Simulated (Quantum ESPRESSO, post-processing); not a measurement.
# 1T-PbI2, 1 layer, stepped through biaxial strain, part 2 of 2

Aim: how the results for 1T-PbI2, 1 layer change with biaxial strain.

Quantum ESPRESSO 7.5; plane-wave DFT, PBE, GBRV ultrasoft pseudopotentials.

So far. Step 9 (Relaxing the ions, -3 %): The relaxation lowers the energy by 7 meV an atom. Step 12 (Relaxation with pw.x, 3 %): The relaxation lowers the energy by 6 meV an atom.

**13. Self-consistent run, 3 %**

File m7.scf.in:

```
&control
  prefix = 'm7.scf'
  outdir = './out'
  pseudo_dir = './pseudo'
  calculation = 'scf'
  tprnfor = .true.
/
&system
  ibrav = 0
  nat = 3
  ntyp = 2
  ecutwfc = 40
  ecutrho = 200
  occupations = 'smearing'
  smearing = 'fd'
  degauss = 0.002
  nbnd = 18
/
&electrons
  conv_thr = 1e-09
  mixing_beta = 0.4
  electron_maxstep = 120
  mixing_mode = 'plain'
/
ATOMIC_SPECIES
  I   126.9045  i_pbe_v1.uspp.F.UPF
  Pb  207.2000  pb_pbe_v1.uspp.F.UPF
CELL_PARAMETERS angstrom
  4.80541426632000 0.00000000000000 0.00000000000000
  -2.40270713316000 4.16161083095000 0.00000000000000
  0.00000000000000 0.00000000000000 16.78885438200000
ATOMIC_POSITIONS crystal
  I   0.666666666700 0.333333333300 0.393832531700
  Pb  0.000000000000 0.000000000000 0.500000000000
  I   0.333333333300 0.666666666700 0.606167468300
K_POINTS automatic
  6 6 1 0 0 0
```

On the command line:

```console
> OMP_NUM_THREADS=1 mpirun -n 4 pw.x -nk 2 -in m7.scf.in > m7.scf.out
```

Wall time 14 s (4 MPI ranks of Arm Neoverse V1, shared host); peak memory 0.5 GiB; 57 s of CPU time.

Numbers from this step:

```
free energy                          : -4021.9214 eV
Fermi energy                         : -1.321 eV
valence top, on the run's zero       : -2.793 eV
conduction bottom, on the run's zero : -0.3979 eV
gap by band count                    : 2.395 eV
```

**14. SCF with pw.x, 3 %**

Level of this step: plane-wave DFT, PBE, PseudoDojo fully relativistic norm-conserving pseudopotentials (Quantum ESPRESSO 7.5).

m7.soc.in, as its differences from the input of step 13:

```diff
@@ -1,3 +1,3 @@
 &control
-  prefix = 'm7.scf'
+  prefix = 'm7.soc'
   outdir = './out'
@@ -11,4 +11,4 @@
   ntyp = 2
-  ecutwfc = 40
-  ecutrho = 200
+  ecutwfc = 62
+  ecutrho = 248
   occupations = 'smearing'
@@ -16,6 +16,8 @@
   degauss = 0.002
-  nbnd = 18
+  noncolin = .true.
+  lspinorb = .true.
+  nbnd = 34
 /
 &electrons
-  conv_thr = 1e-09
+  conv_thr = 1e-07
   mixing_beta = 0.4
@@ -25,4 +27,4 @@
 ATOMIC_SPECIES
-  I   126.9045  i_pbe_v1.uspp.F.UPF
-  Pb  207.2000  pb_pbe_v1.uspp.F.UPF
+  I   126.9045  I.dojo-fr-pbe-0.4-standard.upf
+  Pb  207.2000  Pb.dojo-fr-pbe-0.4-standard.upf
 CELL_PARAMETERS angstrom
```

On the command line:

```console
> OMP_NUM_THREADS=1 mpirun -n 4 pw.x -nk 2 -in m7.soc.in > m7.soc.out
```

The job ended after 46 s (4 MPI ranks; peak memory 0.98 GiB).

Read from the output:

* free energy: -2617.6155 eV
* Fermi energy: -1.933 eV
* valence top, on the run's zero: -2.642 eV
* conduction bottom, on the run's zero: -0.9477 eV
* gap by band count: 1.694 eV

**15. Relaxation with pw.x, 4 %**

Level of this step: plane-wave DFT, PBE, GBRV ultrasoft pseudopotentials (Quantum ESPRESSO 7.5).

File m8.relax.in:

```
&control
  prefix = 'm8.relax'
  outdir = './out'
  pseudo_dir = './pseudo'
  nstep = 40
  forc_conv_thr = 0.0003
  calculation = 'relax'
  tstress = .true.
/
&system
  ibrav = 0
  nat = 3
  ntyp = 2
  ecutwfc = 50
  ecutrho = 250
  occupations = 'smearing'
  smearing = 'fd'
  degauss = 0.002
/
&electrons
  conv_thr = 1e-09
  mixing_beta = 0.4
  electron_maxstep = 120
  mixing_mode = 'plain'
/
&ions
/
ATOMIC_SPECIES
  I   126.9045  i_pbe_v1.uspp.F.UPF
  Pb  207.2000  pb_pbe_v1.uspp.F.UPF
CELL_PARAMETERS angstrom
  4.85206877376000 0.00000000000000 0.00000000000000
  -2.42603438688000 4.20201481960000 0.00000000000000
  0.00000000000000 0.00000000000000 16.78885438200000
ATOMIC_POSITIONS crystal
  I   0.666666666700 0.333333333300 0.389090454900
  Pb  0.000000000000 0.000000000000 0.500000000000
  I   0.333333333300 0.666666666700 0.610909545100
K_POINTS automatic
  6 6 1 0 0 0
```

On the command line:

```console
> OMP_NUM_THREADS=1 mpirun -n 4 pw.x -nk 2 -in m8.relax.in > m8.relax.out
```

Run time: 2.3 min. Hardware: 4 MPI ranks; peak memory 0.82 GiB; 9.3 min of CPU time.

Relaxation path:

```csv
step,energy less that of the first step (eV),largest force (eV/Å)
1,0.0000,0.2864
2,-0.0033,0.2715
3,-0.0067,0.2552
4,-0.0114,0.2301
5,-0.0176,0.1919
6,-0.0247,0.1328
7,-0.0304,0.0418
8,-0.0311,0.0006
```

The atoms that moved most (Å):

```csv
atom,dx,dy,dz,length
I3,0.000,0.000,-0.106,0.106
I1,0.000,0.000,0.106,0.106
```

Final coordinates:

```xyz
3
Lattice="4.8521 0.0000 0.0000 -2.4260 4.2020 0.0000 0.0000 0.0000 16.7889" Properties=species:S:1:pos:R:3
I     2.4260    1.4007    6.6388
Pb    0.0000    0.0000    8.3944
I     0.0000    2.8013   10.1500
```

The relaxation lowers the energy by 10 meV an atom.

Numbers from this step:

* free energy: -4021.9133 eV
* Fermi energy: -1.441 eV

**16. Self-consistent run, 4 %**

File m8.scf.in:

```
&control
  prefix = 'm8.scf'
  outdir = './out'
  pseudo_dir = './pseudo'
  calculation = 'scf'
  tprnfor = .true.
/
&system
  ibrav = 0
  nat = 3
  ntyp = 2
  ecutwfc = 40
  ecutrho = 200
  occupations = 'smearing'
  smearing = 'fd'
  degauss = 0.002
  nbnd = 18
/
&electrons
  conv_thr = 1e-09
  mixing_beta = 0.4
  electron_maxstep = 120
  mixing_mode = 'plain'
/
ATOMIC_SPECIES
  I   126.9045  i_pbe_v1.uspp.F.UPF
  Pb  207.2000  pb_pbe_v1.uspp.F.UPF
CELL_PARAMETERS angstrom
  4.85206877376000 0.00000000000000 0.00000000000000
  -2.42603438688000 4.20201481960000 0.00000000000000
  0.00000000000000 0.00000000000000 16.78885438200000
ATOMIC_POSITIONS crystal
  I   0.666666666700 0.333333333300 0.395431432300
  Pb  0.000000000000 0.000000000000 0.500000000000
  I   0.333333333300 0.666666666700 0.604568567700
K_POINTS automatic
  6 6 1 0 0 0
```

On the command line:

```console
> OMP_NUM_THREADS=1 mpirun -n 4 pw.x -nk 2 -in m8.scf.in > m8.scf.out
```

Elapsed: 16 s, on 4 MPI ranks; peak memory 0.61 GiB.

Numbers from this step:

| Quantity | Value |
| --- | --- |
| free energy | -4021.9082 eV |
| Fermi energy | -1.439 eV |
| valence top, on the run's zero | -2.866 eV |
| conduction bottom, on the run's zero | -0.5275 eV |
| gap by band count | 2.338 eV |

**17. SCF with pw.x, 4 %**

Level of this step: plane-wave DFT, PBE, PseudoDojo fully relativistic norm-conserving pseudopotentials (Quantum ESPRESSO 7.5).

m8.soc.in, as its differences from the input of step 16:

```diff
@@ -1,3 +1,3 @@
 &control
-  prefix = 'm8.scf'
+  prefix = 'm8.soc'
   outdir = './out'
@@ -11,4 +11,4 @@
   ntyp = 2
-  ecutwfc = 40
-  ecutrho = 200
+  ecutwfc = 62
+  ecutrho = 248
   occupations = 'smearing'
@@ -16,6 +16,8 @@
   degauss = 0.002
-  nbnd = 18
+  noncolin = .true.
+  lspinorb = .true.
+  nbnd = 34
 /
 &electrons
-  conv_thr = 1e-09
+  conv_thr = 1e-07
   mixing_beta = 0.4
@@ -25,4 +27,4 @@
 ATOMIC_SPECIES
-  I   126.9045  i_pbe_v1.uspp.F.UPF
-  Pb  207.2000  pb_pbe_v1.uspp.F.UPF
+  I   126.9045  I.dojo-fr-pbe-0.4-standard.upf
+  Pb  207.2000  Pb.dojo-fr-pbe-0.4-standard.upf
 CELL_PARAMETERS angstrom
```

On the command line:

```console
> OMP_NUM_THREADS=1 mpirun -n 4 pw.x -nk 2 -in m8.soc.in > m8.soc.out
```

Elapsed: 47 s, on 4 MPI ranks; peak memory 0.99 GiB.

Read from the output:

```
free energy                          : -2617.6018 eV
Fermi energy                         : -1.987 eV
valence top, on the run's zero       : -2.709 eV
conduction bottom, on the run's zero : -1.063 eV
gap by band count                    : 1.646 eV
```

**18. The series side by side**

The series in one table, energies over the lowest:

```
biaxial strain  energy (eV)  gap along the path (eV)  upper vacuum level over the valence top of the mesh (eV)  lower vacuum level over that top (eV)  gap with spin-orbit coupling (eV)
          -4 %       0.0378                    2.675                                                         -                                  6.288                               1.86
          -3 %       0.0212                    2.629                                                         -                                   6.34                              1.832
          -2 %       0.0095                    2.589                                                         -                                  6.392                              1.806
          -1 %       0.0025                    2.553                                                         -                                  6.443                              1.783
           0 %       0.0000                     2.52                                                         -                                   6.49                              1.762
           1 %       0.0018                    2.488                                                         -                                  6.526                              1.743
           2 %       0.0075                    2.456                                                         -                                  6.558                              1.723
           3 %       0.0171                    2.395                                                     6.561                                  6.561                              1.695
           4 %       0.0303                    2.338                                                     6.566                                  6.566                              1.647
```

**19. The arithmetic**

A parabola through the energies within ±2 % has E = 21.18 eV × ε² -0.048 eV × ε; for the curvature, over A = 18.850 Å² this is 21.18 × 1/18.850 × 16.02 = 18 N/m.

**20. What came out**

```yaml
c11_c12: 18 N/m
gap_along_the_path_at_minus_4_and_at_4: 2.68, 2.34 eV
lower_vacuum_level_over_that_top_at_minus_4_and_at_4: 6.29, 6.57 eV
gap_with_spin_orbit_coupling_at_minus_4_and_at_4: 1.86, 1.65 eV
```

The series holds 9 members; C11 + C12: 18 N/m (PBE, GBRV ultrasoft). The energy is lowest near zero strain. From -4 % to 4 % the gap along the path falls from 2.68 to 2.34 eV. From -4 % to 4 % the lower vacuum level over that top rises from 6.29 to 6.57 eV. From -4 % to 4 % the gap with spin-orbit coupling falls from 1.86 to 1.65 eV. Semilocal gaps are too small; the 1×1 cell can't ripple over many cells under compression as a free sheet would.

[Logs are printed without paths, hosts, clocks, repeated set-up lines and the standing remarks that a program may print on its own settings, such as how far it seeks lower states.]

[Hosts, paths, dates, database ids (printed as entryN), source tags and the programs' standing remarks are cut or masked in the printed files.]

[Maps of the electrostatic potential energy from the unnamed code leave out the sawtooth potential of an applied field or a dipole correction, so their vacuum need not be flat; planar profiles and work functions include it.]
